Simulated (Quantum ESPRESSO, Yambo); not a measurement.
# Excitons of HfS2 (1T monolayer) on ever denser meshes, part 3 of 5

Wanted: excitons and ε₂ of HfS2 (1T monolayer), with cost.

Quantum ESPRESSO 7.5 and Yambo 5.3.0; PBE and many-body steps on it, plane waves. Known limits of the many-body steps: not at the basis limit; no spin-orbit coupling; bindings not settled in the k mesh.

So far. Step 8 (Triplet (no exchange term)): The lowest triplet lies at 2.925 eV; without spin-orbit coupling triplets are dark, so no spectrum is read. Step 9 (Empty states on the mesh, 9×9×1 mesh, 34 bands): On this mesh the gap is 1.365 eV.

## Step 11: k mesh (9×9×1)

This step: Bethe-Salpeter equation on PBE with a scissors shift, plane waves, norm-conserving pseudopotentials.

The input, bse4.in:

```
optics
bss
bse
em1s
dipoles
rim_cut
rim_w
RandQpts= 3000000
RandGvec= 100 RL
CUTGeo= "slab z"
RandGvecW= 9 RL
Chimod= "HARTREE"
BSKmod= "SEX"
BSEmod= "resonant"
BSSmod= "d"
BSENGexx= 20 Ry
BSENGBlk= 4 Ry
% BSEQptR
 1 | 1 |
%
% BSEBands
 10 | 15 |
%
% BEnRange
 0 | 6 | eV
%
% BDmRange
 0.05 | 0.05 | eV
%
BEnSteps= 121
% BLongDir
 1 | 0 | 0 |
%
% BndsRnXs
 5 | 34 |
%
NGsBlkXs= 4 Ry
% LongDrXs
 1 | 1 | 0 |
%
% KfnQP_E
 1.907 | 1.0 | 1.0 |
%
WRbsWF
FFTGvecs= 30 Ry
```

Command:

```console
> OMP_NUM_THREADS=2 mpirun -n 4 yambo -F bse4.in -J bse4 -C bse4 > bse4.log
```

What it wrote:

```text
 Yambo, version 5.3.0

 [02] CORE Variables Setup
 =========================

  [... cell, symmetries and grids as in the set-up ...]

  [02.05] Energies & Occupations
  ==============================

  [X] === General ===
  [X] Electronic Temperature                        :  0.000000  0.000000 [eV K]
  [X] Bosonic    Temperature                        :  0.000000  0.000000 [eV K]
  [X] Finite Temperature mode                       : no
  [X] El. density                                   :  0.12974E+24 [cm-3]
  [X] Fermi Level                                   : -1.511710 [eV]

  [X] === Gaps and Widths ===
  [X] Conduction Band Min                           :  1.365366 [eV]
  [X] Valence Band Max                              :  0.000000 [eV]
  [X] Filled Bands                                  :  12
  [X] Empty Bands                                   :   13   34
  [X] Direct Gap                                    :  2.102970 [eV]
  [X] Direct Gap localized at k                     :  1
  [X] Indirect Gap                                  :  1.365366 [eV]
  [X] Indirect Gap between kpts                     :   1   5
  [X] Last valence band width                       :  1.718065 [eV]
  [X] 1st conduction band width                     :  1.439782 [eV]

 [03] Transferred momenta grid and indexing
 ==========================================

 [BZ sampling] Q-grid is User defined and/or read from the database

 IBZ Q-points                                      :  12
 BZ  Q-points                                      :   81

 K/Q-points units:
 rlu = crystal or reduced units; cc = cartesian coordinates; iku = interal k-units

 Q [ 1]         [rlu]:  0.000000  0.000000  0.000000
 Q [ 2]         [rlu]: -0.94338E-19  0.11111       0.0000
[...]
0.111111  0.055556  0.000000 [iku]
    q_min[ 2 ]:  0.40546E-11  0.11111       0.0000     [rlu]
     0.40546E-11  0.11111       0.0000     [iku]
    G-vectors :   9
    G-vectors loaded:   61
    Number of interpolated frequencies:  1

    Evaluating coefficients q = 0

    [09.01.05.02] RIM-W integrals
    =============================

    8 x (sBL volume)        :  0.019625 [a.u.]
    sBZ random points       :  3000000
    Points outside the sBZ  :  24000829
    RL volume               :  0.198702 [a.u.]
    Integrated volume       :  0.198695 [a.u.]

    [09.01.05.03] RIM integrals
    ===========================

    Comparison between head Wc = W - v averages: < Wc > [au] RIM-W/RIM

     < -Wc [Q = 1] > 0.198254E-1 0.228380E-4 * < -Wc [Q = 2] > 0.004433 0.004332
     < -Wc [Q = 3] > 0.969472E-3 0.955691E-3 * < -Wc [Q = 4] > 0.352671E-3 0.349407E-3
     < -Wc [Q = 5] > 0.164987E-3 0.164013E-3 * < -Wc [Q = 6] > 0.001366 0.001344
     < -Wc [Q = 7] > 0.488026E-3 0.483186E-3 * < -Wc [Q = 8] > 0.218704E-3 0.217370E-3
     < -Wc [Q = 9] > 0.113802E-3 0.113293E-3 * < -Wc [Q = 10] > 0.244085E-3 0.242618E-3
     < -Wc [Q = 11] > 0.131480E-3 0.130943E-3 * < -Wc [Q = 12] > 0.801164E-4 0.798677E-4

    Comparison between head Wc = W - v averages: < Wc > [au] RIM-W/RIM

     < -Wc [G = 1,G`=0] > 0.198254E-1 0.228380E-4 * < -Wc [G = 2,G`=0] >-0.001007 0.000000
     < -Wc [G = 3,G`=0] >-0.001007 0.000000 * < -Wc [G = 4,G`=0] > 0.971473E-5  0.00000
     < -Wc [G = 5,G`=0] > 0.971028E-5  0.00000 * < -Wc [G = 6,G`=0] > 0.680273E-4  0.00000
     < -Wc [G = 7,G`=0] > 0.680423E-4  0.00000 * < -Wc [G = 8,G`=0] >-0.137807E-4  0.00000
     < -Wc [G = 9,G`=0] >-0.137827E-4  0.00000

    [09.01.05.04] Screened interaction header I/O
    =============================================

    [09.01.05.05] Main kernel loop
    ==============================

    [09.01.05.06] Wave-Function Phases
    ==================================

    [BSE] WF phases found       :  84.72222 [o/o]

   [09.01.06] BSE solver(s) @q1
   ============================

   [09.01.07] Diago Solver @q1
   ===========================

 [12] Game Over & Game summary
```

This step gave:

| Quantity | Value |
| --- | --- |
| transitions in the window | 729 |
| direct gap of the transition levels | 4.010 eV |
| lowest state | 3.091 eV |
| first strong exciton (over a fiftieth of the strongest listed) | 3.131 eV |
| binding of the lowest state below the direct gap | 0.9187 eV |

The lowest state lies at 3.091 eV, 0.919 eV under the direct gap.

## Step 12: Triplet (no exchange term)

bse5.in, as its differences from bse4.in of step 11:

```diff
@@ -15,3 +15,3 @@
 BSSmod= "d"
-BSENGexx= 20 Ry
+BSENGexx= 1 RL
 BSENGBlk= 4 Ry
```

Command:

```console
> OMP_NUM_THREADS=2 mpirun -n 4 yambo -F bse5.in -J bse5,bse4_W -C bse5 > bse5.log
```

What it wrote:

```text
 Yambo, version 5.3.0

 [02] CORE Variables Setup
 =========================

  [... cell, symmetries and grids as in the set-up ...]

  [02.05] Energies & Occupations
  ==============================

  [X] === General ===
  [X] Electronic Temperature                        :  0.000000  0.000000 [eV K]
  [X] Bosonic    Temperature                        :  0.000000  0.000000 [eV K]
  [X] Finite Temperature mode                       : no
  [X] El. density                                   :  0.12974E+24 [cm-3]
[...]
[07] Dipoles
 ============

  [07.01] Setup: observables and procedures
  =========================================

  [WARNING] [r,Vnl^pseudo] included in position and velocity dipoles.

  [WARNING] In case H contains other non local terms, these are neglected

 [08] Static Dielectric Matrix
 =============================

    [09.01.05.03] Main kernel loop
    ==============================

    [09.01.05.04] Wave-Function Phases
    ==================================

    [BSE] WF phases found       :  84.72222 [o/o]

   [09.01.06] BSE solver(s) @q1
   ============================

   [09.01.07] Diago Solver @q1
   ===========================

 [12] Game Over & Game summary
```

The lowest triplet lies at 3.049 eV; without spin-orbit coupling triplets are dark, so no spectrum is read.

## Step 13: Empty states on the mesh, 12×12×1 mesh, 34 bands

This step: Quantum ESPRESSO 7.5; DFT, PBE, plane waves, norm-conserving pseudopotentials.

The input, pw.in:

```
&control
  calculation = 'nscf'
  prefix = 'x'
  outdir = 'o'
  pseudo_dir = 'pseudo'
/
&system
  ibrav = 0
  nat = 3
  ntyp = 2
  ecutwfc = 50.0
  nbnd = 34
  force_symmorphic = .true.
/
&electrons
  conv_thr = 1e-9
  electron_maxstep = 80
  diago_full_acc = .true.
  diago_thr_init = 5e-6
/
ATOMIC_SPECIES
  Hf 178.49 Hf.upf
  S 32.06 S.upf
CELL_PARAMETERS angstrom
  3.6538054901 -0.0000000000 0.0000000000
  -1.8269027450 3.1642883749 0.0000000000
  0.0000000000 0.0000000000 16.0000000000
ATOMIC_POSITIONS crystal
  Hf 0.0000000000 0.0000000000 0.5000000000
  S 0.3333333333 0.6666666667 0.5901837155
  S 0.6666666667 0.3333333333 0.4098162845
K_POINTS automatic
  12 12 1 0 0 0
```

Command:

```console
> OMP_NUM_THREADS=1 mpirun -n 8 pw.x -nk 4 -in pw.in > pw.out
```

What it wrote:

```text
[banner, memory and clock lines left out]
Program PWSCF v.7.5 starts

     Atomic positions and unit cell read from directory:
     o/x.save/

     Message from routine setup:
     using ibrav=0 with symmetry is DISCOURAGED, use correct ibrav instead

     bravais-lattice index     =            0
     lattice parameter (alat)  =       6.9047  a.u.
     unit-cell volume          =    1248.3549 (a.u.)^3
     number of atoms/cell      =            3
     number of atomic types    =            2
     number of electrons       =        24.00
[...]
13.0609  14.8388

          k = 0.0000 0.0962 0.0000 (  7465 PWs)   bands (ev):

[...]
13.6144  14.6448

          k = 0.0000 0.1925 0.0000 (  7451 PWs)   bands (ev):

[...]
4.1275   4.6087   5.2301   5.7127   6.1099   7.0392   7.5599   8.3261
     9.1688   9.6217  10.3921  11.3948  11.5841  11.7573  12.2355  12.5165
    13.8322  14.4478

          k = 0.0000 0.2887 0.0000 (  7439 PWs)   bands (ev):

     [... further k-points ...]

     highest occupied, lowest unoccupied level (ev):    -1.5117   -0.1655

     XML data file, pseudopotentials, collected wavefunctions
```

Wall time 6.3 s (8 MPI ranks); peak memory 0.49 GiB.

Numbers from this step:

- gap: 1.346 eV
- k of the valence top: 0, 0, 0
- k of the conduction bottom: 0, -0.5, 0
- least direct gap: 2.103 eV
- k points computed: 19
- lowest point of the top converged band, above the valence top: 13.54 eV

On this mesh the gap is 1.346 eV.

## Step 14: Conversion and set-up

This step: Yambo 5.3.0; conversion and set-up on PBE, plane waves, norm-conserving pseudopotentials.

Command:

```console
> (cd o/x.save; p2y > p2y.log; mv SAVE ../..); yambo > setup.log
```

What it wrote:

```text
 Yambo, version 5.3.0

 [02] CORE Variables Setup
 =========================

  [02.01] Unit cells
  ==================

  Cell kind             :  HCP
  Atoms in the cell     :  Hf  S
  number of Hf atoms    :  1
  number of S  atoms    :  2

  List of atomic masses
  Mass of Hf    :  178.4900
  Mass of S     :  32.06000

  List of atomic coordinates    : [cc]
  Hf1       :   0.00000   0.00000  15.11781  order 1
  S1       : -0.28224E-09   3.9864       17.845      order 2
  S2       :   3.45235   1.99321  12.39105  order 3

[...]
rlu = crystal or reduced units; cc = cartesian coordinates; iku = interal k-units

 Q [ 1]         [rlu]:  0.000000  0.000000  0.000000
 Q [ 2]         [rlu]: -0.70753E-19  0.83333E-01   0.0000
 Q [ 3]         [rlu]: -0.14151E-18  0.16667       0.0000
[...]
Q [ 8]         [rlu]:  0.083333  0.083333  0.000000
 Q [ 9]         [rlu]:  0.083333  0.166667  0.000000
 Q [10]         [rlu]:  0.083333  0.250000  0.000000
     [... 7 further rows ...]
 Q [18]         [rlu]:  0.250000  0.333333  0.000000
 Q [19]         [rlu]:  0.333333  0.333333  0.000000

  [03.01] X indexes
  =================

   [03.01.01] Sigma indexes
   ========================

 [06] Game Over & Game summary
```

## Step 15: k mesh (12×12×1)

This step: Bethe-Salpeter equation on PBE with a scissors shift, plane waves, norm-conserving pseudopotentials.

bse6.in, as its differences from bse5.in of step 12:

```diff
@@ -15,3 +15,3 @@
 BSSmod= "d"
-BSENGexx= 1 RL
+BSENGexx= 20 Ry
 BSENGBlk= 4 Ry
```

Command:

```console
> OMP_NUM_THREADS=2 mpirun -n 4 yambo -F bse6.in -J bse6 -C bse6 > bse6.log
```

What it wrote:

```text
 Yambo, version 5.3.0

 [02] CORE Variables Setup
 =========================

  [... cell, symmetries and grids as in the set-up ...]

  [02.05] Energies & Occupations
  ==============================

  [X] === General ===
  [X] Electronic Temperature                        :  0.000000  0.000000 [eV K]
  [X] Bosonic    Temperature                        :  0.000000  0.000000 [eV K]
  [X] Finite Temperature mode                       : no
  [X] El. density                                   :  0.12974E+24 [cm-3]
[...]
< -Wc [G = 5,G`=0] > 0.168192E-5  0.00000 * < -Wc [G = 6,G`=0] > 0.440873E-4  0.00000
     < -Wc [G = 7,G`=0] > 0.440940E-4  0.00000 * < -Wc [G = 8,G`=0] >-0.648224E-5  0.00000
     < -Wc [G = 9,G`=0] >-0.648291E-5  0.00000

    [09.01.05.04] Screened interaction header I/O
    =============================================

    [09.01.05.05] Main kernel loop
    ==============================

    [09.01.05.06] Wave-Function Phases
    ==================================

    [BSE] WF phases found       :  87.71930 [o/o]

   [09.01.06] BSE solver(s) @q1
   ============================

   [09.01.07] Diago Solver @q1
   ===========================

 [12] Game Over & Game summary
```

This step gave:

```yaml
transitions_in_the_window: 1296
direct_gap_of_the_transition_levels: 4.010 eV
lowest_state: 3.167 eV
first_strong_exciton_over_a_fiftieth_of_the_strongest_listed: 3.167 eV
binding_of_the_lowest_state_below_the_direct_gap: 0.8432 eV
```

The lowest state lies at 3.167 eV, 0.843 eV under the direct gap.

## Step 16: Triplet (no exchange term)

bse7.in, as its differences from bse6.in of step 15:

```diff
@@ -15,3 +15,3 @@
 BSSmod= "d"
-BSENGexx= 20 Ry
+BSENGexx= 1 RL
 BSENGBlk= 4 Ry
```

Command:

```console
> OMP_NUM_THREADS=2 mpirun -n 4 yambo -F bse7.in -J bse7,bse6_W -C bse7 > bse7.log
```

What it wrote:

```text
 Yambo, version 5.3.0

 [02] CORE Variables Setup
 =========================

  [... cell, symmetries and grids as in the set-up ...]

  [02.05] Energies & Occupations
  ==============================

  [X] === General ===
  [X] Electronic Temperature                        :  0.000000  0.000000 [eV K]
  [X] Bosonic    Temperature                        :  0.000000  0.000000 [eV K]
  [X] Finite Temperature mode                       : no
  [X] El. density                                   :  0.12974E+24 [cm-3]
[...]
[07] Dipoles
 ============

  [07.01] Setup: observables and procedures
  =========================================

  [WARNING] [r,Vnl^pseudo] included in position and velocity dipoles.

  [WARNING] In case H contains other non local terms, these are neglected

 [08] Static Dielectric Matrix
 =============================

    [09.01.05.03] Main kernel loop
    ==============================

    [09.01.05.04] Wave-Function Phases
    ==================================

    [BSE] WF phases found       :  87.71930 [o/o]

   [09.01.06] BSE solver(s) @q1
   ============================

   [09.01.07] Diago Solver @q1
   ===========================

 [12] Game Over & Game summary
```

The lowest triplet lies at 3.081 eV; without spin-orbit coupling triplets are dark, so no spectrum is read.

## Step 17: Empty states on the mesh, 15×15×1 mesh, 34 bands

This step: Quantum ESPRESSO 7.5; DFT, PBE, plane waves, norm-conserving pseudopotentials.

pw.in: that of step 13 with these lines changed.

```diff
@@ -32,2 +32,2 @@
 K_POINTS automatic
-  12 12 1 0 0 0
+  15 15 1 0 0 0
```

Command:

```console
> OMP_NUM_THREADS=1 mpirun -n 8 pw.x -nk 4 -in pw.in > pw.out
```

What it wrote:

```text
[banner, memory and clock lines left out]
Program PWSCF v.7.5 starts

     Atomic positions and unit cell read from directory:
     o/x.save/

     Message from routine setup:
     using ibrav=0 with symmetry is DISCOURAGED, use correct ibrav instead

     bravais-lattice index     =            0
     lattice parameter (alat)  =       6.9047  a.u.
     unit-cell volume          =    1248.3549 (a.u.)^3
     number of atoms/cell      =            3
     number of atomic types    =            2
     number of electrons       =        24.00
[...]
13.0609  14.8388

          k = 0.0000 0.0770 0.0000 (  7469 PWs)   bands (ev):

[...]
13.4718  14.8221

          k = 0.0000 0.1540 0.0000 (  7479 PWs)   bands (ev):

[...]
4.1380   4.3643   5.0386   5.5124   5.8211   6.9806   7.6299   8.1426
     8.8593   9.8391  10.5353  11.3706  11.7377  11.9005  12.4452  12.6341
    13.9791  14.2577

          k = 0.0000 0.2309 0.0000 (  7447 PWs)   bands (ev):

     [... further k-points ...]

     highest occupied, lowest unoccupied level (ev):    -1.5117   -0.1586

     XML data file, pseudopotentials, collected wavefunctions
```

Run time: 8.4 s. Hardware: 8 MPI ranks; peak memory 0.49 GiB; 62 s of CPU time.

This step gave:

- gap: 1.353 eV
- k of the valence top: 0, 0, 0
- k of the conduction bottom: 0, 0.4667, 0
- least direct gap: 2.103 eV
- k points computed: 27
- lowest point of the top converged band, above the valence top: 13.54 eV

On this mesh the gap is 1.353 eV.

## Step 18: Conversion and set-up

This step: Yambo 5.3.0; conversion and set-up on PBE, plane waves, norm-conserving pseudopotentials.

Command:

```console
> (cd o/x.save; p2y > p2y.log; mv SAVE ../..); yambo > setup.log
```

What it wrote:

```text
 Yambo, version 5.3.0

 [02] CORE Variables Setup
 =========================

  [02.01] Unit cells
  ==================

  Cell kind             :  HCP
  Atoms in the cell     :  Hf  S
  number of Hf atoms    :  1
  number of S  atoms    :  2

  List of atomic masses
  Mass of Hf    :  178.4900
  Mass of S     :  32.06000

  List of atomic coordinates    : [cc]
  Hf1       :   0.00000   0.00000  15.11781  order 1
  S1       : -0.28224E-09   3.9864       17.845      order 2
  S2       :   3.45235   1.99321  12.39105  order 3

[...]
rlu = crystal or reduced units; cc = cartesian coordinates; iku = interal k-units

 Q [ 1]         [rlu]:  0.000000  0.000000  0.000000
 Q [ 2]         [rlu]: -0.56603E-19  0.66667E-01   0.0000
 Q [ 3]         [rlu]: -0.11321E-18  0.13333       0.0000
[...]
Q [ 8]         [rlu]: -0.39622E-18  0.46667       0.0000
 Q [ 9]         [rlu]:  0.066667  0.066667  0.000000
 Q [10]         [rlu]:  0.066667  0.133333  0.000000
     [... 15 further rows ...]
 Q [26]         [rlu]:  0.266667  0.333333  0.000000
 Q [27]         [rlu]:  0.333333  0.333333  0.000000

  [03.01] X indexes
  =================

   [03.01.01] Sigma indexes
   ========================

 [06] Game Over & Game summary
```

## Step 19: k mesh (15×15×1)

This step: Bethe-Salpeter equation on PBE with a scissors shift, plane waves, norm-conserving pseudopotentials.

bse8.in, as its differences from bse7.in of step 16:

```diff
@@ -15,3 +15,3 @@
 BSSmod= "d"
-BSENGexx= 1 RL
+BSENGexx= 20 Ry
 BSENGBlk= 4 Ry
```

Command:

```console
> OMP_NUM_THREADS=2 mpirun -n 4 yambo -F bse8.in -J bse8 -C bse8 > bse8.log
```

What it wrote:

```text
 Yambo, version 5.3.0

 [02] CORE Variables Setup
 =========================

  [... cell, symmetries and grids as in the set-up ...]

  [02.05] Energies & Occupations
  ==============================

  [X] === General ===
  [X] Electronic Temperature                        :  0.000000  0.000000 [eV K]
  [X] Bosonic    Temperature                        :  0.000000  0.000000 [eV K]
  [X] Finite Temperature mode                       : no
  [X] El. density                                   :  0.12974E+24 [cm-3]
[...]
< -Wc [G = 5,G`=0] >-0.571783E-7  0.00000 * < -Wc [G = 6,G`=0] > 0.302533E-4  0.00000
     < -Wc [G = 7,G`=0] > 0.302567E-4  0.00000 * < -Wc [G = 8,G`=0] >-0.348930E-5  0.00000
     < -Wc [G = 9,G`=0] >-0.348957E-5  0.00000

    [09.01.05.04] Screened interaction header I/O
    =============================================

    [09.01.05.05] Main kernel loop
    ==============================

    [09.01.05.06] Wave-Function Phases
    ==================================

    [BSE] WF phases found       :  91.35802 [o/o]

   [09.01.06] BSE solver(s) @q1
   ============================

   [09.01.07] Diago Solver @q1
   ===========================

 [12] Game Over & Game summary
```

This step gave:

| Item | Value |
| --- | --- |
| transitions in the window | 2025 |
| direct gap of the transition levels | 4.010 eV |
| lowest state | 3.181 eV |
| first strong exciton (over a fiftieth of the strongest listed) | 3.181 eV |
| binding of the lowest state below the direct gap | 0.8293 eV |

The lowest state lies at 3.181 eV, 0.829 eV under the direct gap.

The Im polarisability of the sheet has structure finer than the step of the table below, so its rows give means over 0.2 eV, whole bins alone (the curve runs from 0 to 6 eV). Peaks (eV: height): BSE 3.25: 45.5, 3.45: 49.2; no electron-hole interaction 4.50: 24.7, 4.80: 23.8, 5.60: 6.13.

Sheet polarisability (bohr); field along x; broadening 0.05 eV; transition window only. Limits: finite bands, cutoff and mesh; no spin-orbit coupling; exciton not shown settled in the k mesh. Table of Im polarisability of the sheet by photon energy; means over each step:

| photon energy (eV) | BSE | no electron-hole interaction |
| --- | --- | --- |
| 0.2 | 0.0325 | 0.0178 |
| 0.4 | 0.0368 | 0.0194 |
| 0.6 | 0.0421 | 0.0213 |
| 0.8 | 0.0485 | 0.0235 |
| 1.0 | 0.0566 | 0.0261 |
| 1.2 | 0.0671 | 0.0292 |
| 1.4 | 0.0808 | 0.0328 |
| 1.6 | 0.0993 | 0.0372 |
| 1.8 | 0.125 | 0.0426 |
| 2.0 | 0.164 | 0.0493 |
| 2.2 | 0.224 | 0.0578 |
| 2.4 | 0.327 | 0.0688 |
| 2.6 | 0.530 | 0.0835 |
| 2.8 | 1.04 | 0.104 |
| 3.0 | 3.31 | 0.133 |
| 3.2 | 26.5 | 0.178 |
| 3.4 | 35.3 | 0.254 |
| 3.6 | 12.1 | 0.406 |
| 3.8 | 4.32 | 0.863 |
| 4.0 | 3.46 | 3.72 |
| 4.2 | 2.29 | 10.3 |
| 4.4 | 1.39 | 22.3 |
| 4.6 | 1.35 | 15.6 |
| 4.8 | 1.74 | 19.5 |
| 5.0 | 1.63 | 7.04 |
| 5.2 | 2.95 | 2.99 |
| 5.4 | 3.60 | 2.76 |
| 5.6 | 3.30 | 4.72 |
| 5.8 | 4.40 | 1.72 |

(Part 3 of 5 ends here.)

[Paths, hosts, dates, memory and timing lines, banners, echoed tables and standing remarks are left out of the program output.]

[Logs are printed without paths, hosts, clocks, repeated set-up lines and the standing remarks that a program may print on its own settings, such as how far it seeks lower states.]

[Runs of the session that timed out or met a known fault of the program may be left out.]

[Hosts, paths, dates, database ids (printed as entryN), source tags and the programs' standing remarks are cut or masked in the printed files.]
